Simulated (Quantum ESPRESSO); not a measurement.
# Dipole at the next field: Cl-SiSi-Cl chair, 1 layer

Method. Quantum ESPRESSO 7.5, PBEsol, GBRV ultrasoft; sawtooth field along the normal with dipole correction, ions clamped, threshold 1e-9 Ry; cell area 13.466 Å².

```tsv
field (V/Å)	dipole (e Å a cell)
0	−0.00002
0.1	0.04181
0.2	0.08359
```

**Question.** What is the dipole at 0.4 V/Å, and what electrostatic thickness 4πα/A follows from the rows?

**Fit.** The slope is (0.08359 − (−0.00002))/0.2 = 0.4180 e Å²/V, so 4πα/A = 180.95 × 0.4180/13.466 = 5.62 Å. Linear response gives p = −0.00002 + 0.4180 × (0.4) = 0.16720 e Å; a parabola through the three rows gives 0.16700.

**Check.** p = 0.16730 e Å. The line misses by 0.1 % of the induced dipole and the parabola by 0.2 %. The response is linear over this range.

**Limits.** Electrons alone respond; local and semilocal functionals tend to overscreen.

Measured cost of this study's runs, whether or not they are used above (Quantum ESPRESSO's pw.x, SCF, PBEsol, SiCl, 4 atoms, k-mesh 12×12×1, cutoff 40 Ry): 4 runs, 42 to 50 s each, on 4 MPI ranks of Intel Xeon Platinum 8488C (Sapphire Rapids), shared host.

[Logs are printed without paths, hosts, clocks, repeated set-up lines and the standing remarks that a program may print on its own settings, such as how far it seeks lower states.]
